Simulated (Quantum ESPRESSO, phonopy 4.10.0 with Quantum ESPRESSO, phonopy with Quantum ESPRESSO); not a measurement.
# C, 4 layers: zone-centre modes from displaced atoms

Is this structure of C, 4 layers stable at the zone centre?

Main program and level: Quantum ESPRESSO 7.5; DFT PBEsol+D3, plane waves, GBRV ultrasoft pseudopotentials (first level).

### 1. Starting point

The cell holds 8 atoms: 8 C. Cell: a = 2.460 Å, b = 2.460 Å, c = 25.050 Å, α = 90.0°, β = 90.0°, γ = 120.0°. Vacuum lies along c.

Coordinates:

```
CELL_PARAMETERS angstrom
1.23000 -2.13042 0.00000
1.23000 2.13042 0.00000
0.00000 0.00000 25.05000
ATOMIC_POSITIONS crystal
C 0.00000 0.00000 0.29940
C 0.33333 0.66667 0.29940
C 0.00000 0.00000 0.43313
C 0.66667 0.33333 0.43313
C 0.00000 0.00000 0.56687
C 0.33333 0.66667 0.56687
C 0.00000 0.00000 0.70060
C 0.66667 0.33333 0.70060
```

### 2. Relaxing the cell, Quantum ESPRESSO PBEsol+D3

A level has its own equilibrium cell, which is sought here; levels that aren't relaxed below take the first one's cell. Plane waves with GBRV ultrasoft potentials: the basis doesn't move with the atoms and converges with the cutoff.

File relax.py:

```python
import os
import numpy as np
from ase.io import read, write
from ase.calculators.espresso import Espresso, EspressoProfile
from ase.constraints import FixSymmetry
from ase.optimize import BFGS
from ase.filters import FrechetCellFilter

def calculator(label):
    return Espresso(profile=EspressoProfile(command='mpirun -n 4 pw.x -nk 4', pseudo_dir=os.path.abspath('pseudo')), directory=label,
                    pseudopotentials={'C': 'C.upf'}, kpts=(12, 12, 1),
                    input_data=dict(ecutwfc=61.0, ecutrho=366.0, occupations='smearing', smearing='fd', degauss=0.00735, conv_thr=1e-10,
                                    mixing_beta=0.7, electron_maxstep=200, tprnfor=True, tstress=True, vdw_corr='dft-d3', dftd3_version=3))

atoms = read('POSCAR')
atoms.set_constraint(FixSymmetry(atoms, symprec=1e-3))
atoms.calc = calculator('relax')
opt = BFGS(FrechetCellFilter(atoms, mask=[1, 1, 0, 0, 0, 1]), trajectory='relax.traj')
if not opt.run(fmax=0.002, steps=80):
    raise RuntimeError('relaxation not converged')
print('cell', atoms.cell.cellpar().round(4), 'volume per atom', round(atoms.get_volume() / len(atoms), 4))
```

File POSCAR:

```
C 
 1.0000000000000000
     1.2300000000000000   -2.1304224933097191    0.0000000000000000
     1.2300000000000000    2.1304224933097191    0.0000000000000000
     0.0000000000000000    0.0000000000000000   25.0500000000000007
 C  
   8
Direct
 -0.0000000000000000  0.0000000000000000  0.2994011976047904
  0.3333333333333333  0.6666666666666666  0.2994011976047904
 -0.0000000000000000  0.0000000000000000  0.4331337325349301
  0.6666666666666667  0.3333333333333334  0.4331337325349301
 -0.0000000000000000  0.0000000000000000  0.5668662674650699
  0.3333333333333333  0.6666666666666666  0.5668662674650699
 -0.0000000000000000  0.0000000000000000  0.7005988023952097
  0.6666666666666667  0.3333333333333334  0.7005988023952097
```

On the command line:

```sh
python relax.py
```

The log of the run:

```text
[banners, grids, parts of the stress and lines that vanish by symmetry left out]
[clock times left out]
Step          Energy          fmax
BFGS:    0    -1249.460236        0.026082
BFGS:    1    -1249.460258        0.022840
BFGS:    2    -1249.460292        0.011864
BFGS:    3    -1249.460295        0.009829
[...]
BFGS:   19    -1249.460397        0.005834
BFGS:   20    -1249.460402        0.001660
cell [  2.4591   2.4591  25.05    90.      90.     120.    ] volume per atom 16.3978
```

The job ended after 6.6 min (4 MPI ranks of Arm Neoverse V1, shared host).

Relaxation path:

```
step  energy less that of the first step (eV)  largest force (eV/Å)  volume (Å³)
   1                                   0.0000                0.0116       131.28
   2                                   0.0000                0.0072       131.27
   3                                  -0.0001                0.0119       131.21
   4                                  -0.0001                0.0098       131.20
   5                                  -0.0001                0.0032       131.18
   6                                  -0.0001                0.0031       131.18
   7                                  -0.0001                0.0061       131.18
   8                                  -0.0001                0.0092       131.18
   9                                  -0.0001                0.0133       131.19
  10                                  -0.0001                0.0153       131.19
  11                                  -0.0001                0.0115       131.19
  12                                  -0.0001                0.0045       131.19
  13                                  -0.0001                0.0021       131.18
  14                                  -0.0001                0.0021       131.18
  15                                  -0.0001                0.0025       131.18
  16                                  -0.0001                0.0039       131.18
  17                                  -0.0001                0.0061       131.18
  18                                  -0.0001                0.0084       131.18
  19                                  -0.0001                0.0089       131.18
  20                                  -0.0002                0.0058       131.18
  21                                  -0.0002                0.0017       131.18
```

```
cell as run  before  after  change
      a (Å)   2.460  2.459  -0.0 %
      b (Å)   2.460  2.459  -0.0 %
```

The atoms that moved most (Å, along periodic axes as changes of fractional coordinates times the final cell, across vacuum about the mean position):

```
atom     dx     dy      dz  length
  C1  0.000  0.000   0.024   0.024
  C7  0.000  0.000  -0.024   0.024
  C2  0.000  0.000   0.023   0.023
  C8  0.000  0.000  -0.023   0.023
  C6  0.000  0.000  -0.006   0.006
  C4  0.000  0.000   0.006   0.006
  C5  0.000  0.000  -0.006   0.006
  C3  0.000  0.000   0.006   0.006
```

Final coordinates:

```
C
1.0
     1.22953   -2.12960    0.00000
     1.22953    2.12960    0.00000
     0.00000    0.00000   25.05000
C
8
Cartesian
  0.0000 0.0000 7.5236
  1.2295 0.7099 7.5230
  0.0000 0.0000 10.8557
  1.2295 -0.7099 10.8560
  0.0000 0.0000 14.1943
  1.2295 0.7099 14.1940
  0.0000 0.0000 17.5264
  1.2295 -0.7099 17.5270
```

Numbers from this step:

```
area per atom : 0.655 Å²
```

The cutoff is raised for this step, since the stress converges more slowly than the forces and a low one would shrink the cell.

### 3. Displaced cells, Quantum ESPRESSO PBEsol+D3 (own cell)

At the zone centre all cells move alike, so single atoms of the unit cell are moved, by 0.02 Å along the few directions that symmetry leaves unlike. In this tall cell the chosen directions point almost along c, so the in-plane shifts are only some thousandths of an Å and the in-plane and shear modes carry more noise.

File forces.py:

```python
import os
import numpy as np
from ase.io import read, write
from ase.calculators.espresso import Espresso, EspressoProfile
from glob import glob

def calculator(label):
    return Espresso(profile=EspressoProfile(command='mpirun -n 4 pw.x -nk 4', pseudo_dir=os.path.abspath('pseudo')), directory=label,
                    pseudopotentials={'C': 'C.upf'}, kpts=(12, 12, 1),
                    input_data=dict(ecutwfc=45.0, ecutrho=270.0, occupations='smearing', smearing='fd', degauss=0.00735, conv_thr=1e-10,
                                    mixing_beta=0.7, electron_maxstep=200, tprnfor=True, tstress=False, vdw_corr='dft-d3', dftd3_version=3))

forces = []
for name in sorted(glob('POSCAR-*')):
    atoms = read(name, format='vasp')
    atoms.calc = calculator(name.replace('POSCAR', 'disp'))
    forces.append(atoms.get_forces())
    print(name, 'energy', round(atoms.get_potential_energy(), 6), 'eV  largest force', round(float(abs(forces[-1]).max()), 5), 'eV/A', flush=True)
np.save('forces.npy', np.array(forces))
```

File POSCAR:

```
C 
 1.0000000000000000
     1.2295279022737602   -2.1296047960617330    0.0000000000000000
     1.2295279022737591    2.1296047960617326    0.0000000000000000
     0.0000000000000000    0.0000000000000000   25.0500000000000007
 C  
   8
Direct
 -0.0000000000000000  0.0000000000000000  0.3003443000000000
  0.3333333333333334  0.6666666666666666  0.3003182000000000
 -0.0000000000000000  0.0000000000000000  0.4333611000000000
  0.6666666666666667  0.3333333333333333  0.4333727000000000
 -0.0000000000000000  0.0000000000000000  0.5666388999999999
  0.3333333333333334  0.6666666666666666  0.5666272999999999
 -0.0000000000000000  0.0000000000000000  0.6996557000000000
  0.6666666666666667  0.3333333333333333  0.6996818000000001
```

File displace.py:

```python
import phonopy
from phonopy.interface.calculator import read_crystal_structure, write_supercells_with_displacements

cell, info = read_crystal_structure('POSCAR', interface_mode='vasp')
ph = phonopy.Phonopy(cell, supercell_matrix=[1, 1, 1], primitive_matrix='P')
ph.generate_displacements(distance=0.02)
write_supercells_with_displacements('vasp', ph.supercell, ph.supercells_with_displacements)
ph.save('phonopy_disp.yaml')
print(len(ph.supercells_with_displacements), 'displaced supercells of', len(ph.supercell), 'atoms')
```

On the command line:

```sh
python displace.py
python forces.py
```

The log of the run:

```text
[banners, grids, parts of the stress and lines that vanish by symmetry left out]
POSCAR-001 energy -1249.442638 eV  largest force 0.33889 eV/A
POSCAR-002 energy -1249.442697 eV  largest force 0.33605 eV/A
[...]
POSCAR-007 energy -1249.442628 eV  largest force 0.3395 eV/A
POSCAR-008 energy -1249.442697 eV  largest force 0.33605 eV/A
```

Run time: 4.2 min. Hardware: 4 MPI ranks; 17 min of CPU time.

The largest force component is 0.34 eV/Å. The forces are taken at 45 Ry, well under the cutoff of the relaxation, so they carry a larger basis error.

### 4. From forces to phonons, Quantum ESPRESSO PBEsol+D3 (own cell)

Forces over shifts give the constants, symmetry fills in the rest, and the drift of the forces is removed so that the acoustic modes vanish at Γ.

File phonons.py:

```python
import numpy as np
import phonopy

ph = phonopy.load('phonopy_disp.yaml', produce_fc=False, is_nac=False)
f = np.load('forces.npy')
ph.forces = f - f.mean(axis=1, keepdims=True)
ph.produce_force_constants()
ph.symmetrize_force_constants()
ph.run_qpoints([[0, 0, 0]])
print('THz', np.round(ph.qpoints.frequencies[0], 3))
ph.set_irreps([0, 0, 0], degeneracy_tolerance=0.05)
ph.show_irreps()
```

On the command line:

```sh
python phonons.py
```

The log of the run:

```text
THz [-0.    -0.    -0.     0.419  0.419  0.777  0.777  1.034  1.034  1.346
  2.481  3.162 26.07  26.144 26.242 26.246 46.531 46.531 46.532 46.532
 46.98  46.98  47.016 47.016]

-------------------------------
  Irreducible representations
-------------------------------
q-point: [0. 0. 0.]
Point group: -3m
Point group at q-point: -3m

Original rotation matrices:

     1         2         3         4         5         6
 --------  --------  --------  --------  --------  --------
  1  0  0  -1  0  0   0 -1  0   0  1  0  -1  1  0   1 -1  0
  0  1  0   0 -1  0   1 -1  0  -1  1  0  -1  0  0   1  0  0
  0  0  1   0  0 -1   0  0  1   0  0 -1   0  0  1   0  0 -1

     7         8         9        10        11        12
 --------  --------  --------  --------  --------  --------
  0  1  0   0 -1  0   1 -1  0  -1  1  0  -1  0  0   1  0  0
  1  0  0  -1  0  0   0 -1  0   0  1  0  -1  1  0   1 -1  0
  0  0 -1   0  0  1   0  0 -1   0  0  1   0  0 -1   0  0  1

Transformation matrix:

 1.000  0.000  0.000
 0.000  1.000  0.000
 0.000  0.000  1.000

Rotation matrices after transformation matrix:

     E         i        C3        S6        C3        S6
 --------  --------  --------  --------  --------  --------
  1  0  0  -1  0  0   0 -1  0   0  1  0  -1  1  0   1 -1  0
  0  1  0   0 -1  0   1 -1  0  -1  1  0  -1  0  0   1  0  0
  0  0  1   0  0 -1   0  0  1   0  0 -1   0  0  1   0  0 -1

    C2'       sgd       C2'       sgd       C2'       sgd
 --------  --------  --------  --------  --------  --------
  0  1  0   0 -1  0   1 -1  0  -1  1  0  -1  0  0   1  0  0
  1  0  0  -1  0  0   0 -1  0   0  1  0  -1  1  0   1 -1  0
  0  0 -1   0  0  1   0  0 -1   0  0  1   0  0 -1   0  0  1

Character table:

  1 (  -0.000): Not found. Try adjusting tolerance value in IRREPS.
    ( 3,   0.0) ( 3, 180.0) ( 0,   0.0) ( 0,   0.0) ( 0,   0.0) ( 0,   0.0)
    ( 1, 180.0) ( 1,   0.0) ( 1, 180.0) ( 1,   0.0) ( 1, 180.0) ( 1,   0.0)

  4 (   0.419): Eg
    ( 2,   0.0) ( 2,   0.0) ( 1, 180.0) ( 1, 180.0) ( 1, 180.0) ( 1, 180.0)
    ( 0,   0.0) ( 0,   0.0) ( 0,   0.0) ( 0,   0.0) ( 0,   0.0) ( 0,   0.0)

  6 (   0.777): Eu
    ( 2,   0.0) ( 2, 180.0) ( 1, 180.0) ( 1,   0.0) ( 1, 180.0) ( 1,   0.0)
    ( 0,   0.0) ( 0,   0.0) ( 0,   0.0) ( 0,   0.0) ( 0,   0.0) ( 0,   0.0)

  8 (   1.034): Eg
    ( 2,   0.0) ( 2,   0.0) ( 1, 180.0) ( 1, 180.0) ( 1, 180.0) ( 1, 180.0)
    ( 0,   0.0) ( 0,   0.0) ( 0,   0.0) ( 0,   0.0) ( 0,   0.0) ( 0,   0.0)

 10 (   1.346): A1g
    ( 1,   0.0) ( 1,   0.0) ( 1,   0.0) ( 1,   0.0) ( 1,   0.0) ( 1,   0.0)
    ( 1,   0.0) ( 1,   0.0) ( 1,   0.0) ( 1,   0.0) ( 1,   0.0) ( 1,   0.0)

 11 (   2.481): A2u
    ( 1,   0.0) ( 1, 180.0) ( 1,   0.0) ( 1, 180.0) ( 1,   0.0) ( 1, 180.0)
    ( 1, 180.0) ( 1,   0.0) ( 1, 180.0) ( 1,   0.0) ( 1, 180.0) ( 1,   0.0)

 12 (   3.162): A1g
    ( 1,   0.0) ( 1,   0.0) ( 1,   0.0) ( 1,   0.0) ( 1,   0.0) ( 1,   0.0)
    ( 1,   0.0) ( 1,   0.0) ( 1,   0.0) ( 1,   0.0) ( 1,   0.0) ( 1,   0.0)

 13 (  26.070): A1g
    ( 1,   0.0) ( 1,   0.0) ( 1,   0.0) ( 1,   0.0) ( 1,   0.0) ( 1,   0.0)
    ( 1,   0.0) ( 1,   0.0) ( 1,   0.0) ( 1,   0.0) ( 1,   0.0) ( 1,   0.0)

 14 (  26.144): A2u
    ( 1,   0.0) ( 1, 180.0) ( 1,   0.0) ( 1, 180.0) ( 1,   0.0) ( 1, 180.0)
    ( 1, 180.0) ( 1,   0.0) ( 1, 180.0) ( 1,   0.0) ( 1, 180.0) ( 1,   0.0)

 15 (  26.242): Not found. Try adjusting tolerance value in IRREPS.
    ( 2,   0.0) ( 0,   0.0) ( 2,   0.0) ( 0,   0.0) ( 2,   0.0) ( 0,   0.0)
    ( 0,   0.0) ( 2,   0.0) ( 0,   0.0) ( 2,   0.0) ( 0,   0.0) ( 2,   0.0)

 17 (  46.531): Not found. Try adjusting tolerance value in IRREPS.
    ( 4,   0.0) ( 0,   0.0) ( 2, 180.0) ( 0,   0.0) ( 2, 180.0) ( 0,   0.0)
    ( 0,   0.0) ( 0,   0.0) ( 0,   0.0) ( 0,   0.0) ( 0,   0.0) ( 0,   0.0)

 21 (  46.980): Not found. Try adjusting tolerance value in IRREPS.
    ( 4,   0.0) ( 0,   0.0) ( 2, 180.0) ( 0,   0.0) ( 2, 180.0) ( 0,   0.0)
    ( 0,   0.0) ( 0,   0.0) ( 0,   0.0) ( 0,   0.0) ( 0,   0.0) ( 0,   0.0)
```

Worked out from the results:

```
highest optical zone-centre mode (no LO-TO term) : 1568 cm⁻¹
lowest optical zone-centre mode                  : 13.99 cm⁻¹
```

No LO-TO term; unit eigenvectors of the mass-weighted matrix. Modes at Γ:

```
mode  frequency (cm⁻¹)
   1               0.0
   2               0.0
   3               0.0
   4              14.0
   5              14.0
   6              25.9
   7              25.9
   8              34.5
   9              34.5
  10              44.9
  11              82.8
  12             105.5
  13             869.6
  14             872.1
  15             875.3
  16             875.5
  17            1552.1
  18            1552.1
  19            1552.1
  20            1552.1
  21            1567.1
  22            1567.1
  23            1568.3
  24            1568.3
```

Displacements in mode 4 (14.0 cm⁻¹), the largest set to 1:
```
C1   1.00  0.12  0.00
C2   1.00  0.12  0.00
C3   0.42  0.05  0.00
C4   0.42  0.05  0.00
C5  -0.42 -0.05  0.00
C6  -0.42 -0.05  0.00
C7  -1.00 -0.12  0.00
C8  -1.00 -0.12  0.00
```

Displacements in mode 6 (25.9 cm⁻¹), the largest set to 1:
```
C1  -0.31  1.00  0.00
C2  -0.31  1.00  0.00
C3   0.31 -1.00  0.00
C4   0.31 -1.00  0.00
C5   0.31 -1.00  0.00
C6   0.31 -1.00  0.00
C7  -0.31  1.00  0.00
C8  -0.31  1.00  0.00
```

The lowest optical mode at Γ lies at 14 cm⁻¹. The 9 lowest optical modes, in which whole layers slide or breathe, lie at 14, 26, 34, 45, 83 and 105 cm⁻¹.

### 5. The level's own cell, Quantum ESPRESSO LDA

A level has its own equilibrium cell, which is sought here; levels that aren't relaxed below take the first one's cell. Plane waves with JTH PAW potentials: the basis doesn't move with the atoms and converges with the cutoff.

The potential files change with the level, under the same file names as before.

This step: DFT LDA, scalar-relativistic, plane waves, JTH PAW pseudopotentials (Quantum ESPRESSO 7.5).

Edit relax.py of step 2 so:

```diff
@@ -11,4 +11,4 @@
                     pseudopotentials={'C': 'C.upf'}, kpts=(12, 12, 1),
-                    input_data=dict(ecutwfc=61.0, ecutrho=366.0, occupations='smearing', smearing='fd', degauss=0.00735, conv_thr=1e-10,
-                                    mixing_beta=0.7, electron_maxstep=200, tprnfor=True, tstress=True, vdw_corr='dft-d3', dftd3_version=3))
+                    input_data=dict(ecutwfc=68.0, ecutrho=340.0, occupations='smearing', smearing='fd', degauss=0.00735, conv_thr=1e-10,
+                                    mixing_beta=0.7, electron_maxstep=200, tprnfor=True, tstress=True))
```

POSCAR is that of step 3.

On the command line:

```sh
python relax.py
```

The log of the run:

```text
[banners, grids, parts of the stress and lines that vanish by symmetry left out]
[clock times left out]
Step          Energy          fmax
BFGS:    0    -1939.824418        0.448149
BFGS:    1    -1939.829872        0.393484
BFGS:    2    -1939.847766        0.005840
BFGS:    3    -1939.847770        0.003722
[...]
BFGS:   18    -1939.847884        0.002975
BFGS:   19    -1939.847891        0.000516
cell [  2.4432   2.4432  25.05    90.      90.     120.    ] volume per atom 16.1865
```

Elapsed: 6.3 min, on 4 MPI ranks.

Relaxation path:

```
step  energy less that of the first step (eV)  largest force (eV/Å)  volume (Å³)
   1                                   0.0000                0.0039       131.18
   2                                  -0.0055                0.0028       130.97
   3                                  -0.0233                0.0047       129.47
   4                                  -0.0234                0.0037       129.49
   5                                  -0.0234                0.0032       129.50
   6                                  -0.0234                0.0049       129.50
   7                                  -0.0234                0.0066       129.50
   8                                  -0.0234                0.0108       129.50
   9                                  -0.0234                0.0144       129.50
  10                                  -0.0234                0.0151       129.49
  11                                  -0.0234                0.0094       129.49
  12                                  -0.0234                0.0030       129.49
  13                                  -0.0234                0.0024       129.49
  14                                  -0.0234                0.0034       129.49
  15                                  -0.0234                0.0041       129.49
  16                                  -0.0234                0.0081       129.49
  17                                  -0.0234                0.0089       129.49
  18                                  -0.0235                0.0066       129.49
  19                                  -0.0235                0.0030       129.49
  20                                  -0.0235                0.0005       129.49
```

```
cell as run  before  after  change
      a (Å)   2.459  2.443  -0.6 %
      b (Å)   2.459  2.443  -0.6 %
```

The atoms that moved most (Å, along periodic axes as changes of fractional coordinates times the final cell, across vacuum about the mean position):

```
atom     dx     dy      dz  length
  C7  0.000  0.000  -0.025   0.025
  C1  0.000  0.000   0.025   0.025
  C8  0.000  0.000  -0.025   0.025
  C2  0.000  0.000   0.025   0.025
  C3  0.000  0.000   0.007   0.007
  C5  0.000  0.000  -0.007   0.007
  C4  0.000  0.000   0.007   0.007
  C6  0.000  0.000  -0.007   0.007
```

Final coordinates:

```cif
data_structure
_symmetry_space_group_name_H-M 'P 1'
_symmetry_Int_Tables_number 1
_cell_length_a 2.4432
_cell_length_b 2.4432
_cell_length_c 25.0500
_cell_angle_alpha 90.000
_cell_angle_beta 90.000
_cell_angle_gamma 120.000
_cell_volume 129.49
loop_
_atom_site_label
_atom_site_type_symbol
_atom_site_fract_x
_atom_site_fract_y
_atom_site_fract_z
_atom_site_occupancy
C1 C 0.00000 0.00000 0.30135 1
C2 C 0.33333 0.66667 0.30132 1
C3 C 0.00000 0.00000 0.43362 1
C4 C 0.66667 0.33333 0.43363 1
C5 C 0.00000 0.00000 0.56638 1
C6 C 0.33333 0.66667 0.56637 1
C7 C 0.00000 0.00000 0.69865 1
C8 C 0.66667 0.33333 0.69868 1
```

Numbers from this step:

```yaml
area_per_atom: 0.646 Å²
```

The cutoff is raised for this step, since the stress converges more slowly than the forces and a low one would shrink the cell.

(Continued in part 2 of 2.)

[Host names and launcher messages were left out of these logs when they were recorded.]

[Logs are printed without paths, hosts, clocks, repeated set-up lines and the standing remarks that a program may print on its own settings, such as how far it seeks lower states.]

[Hosts, paths, dates, database ids (printed as entryN), source tags and the programs' standing remarks are cut or masked in the printed files.]
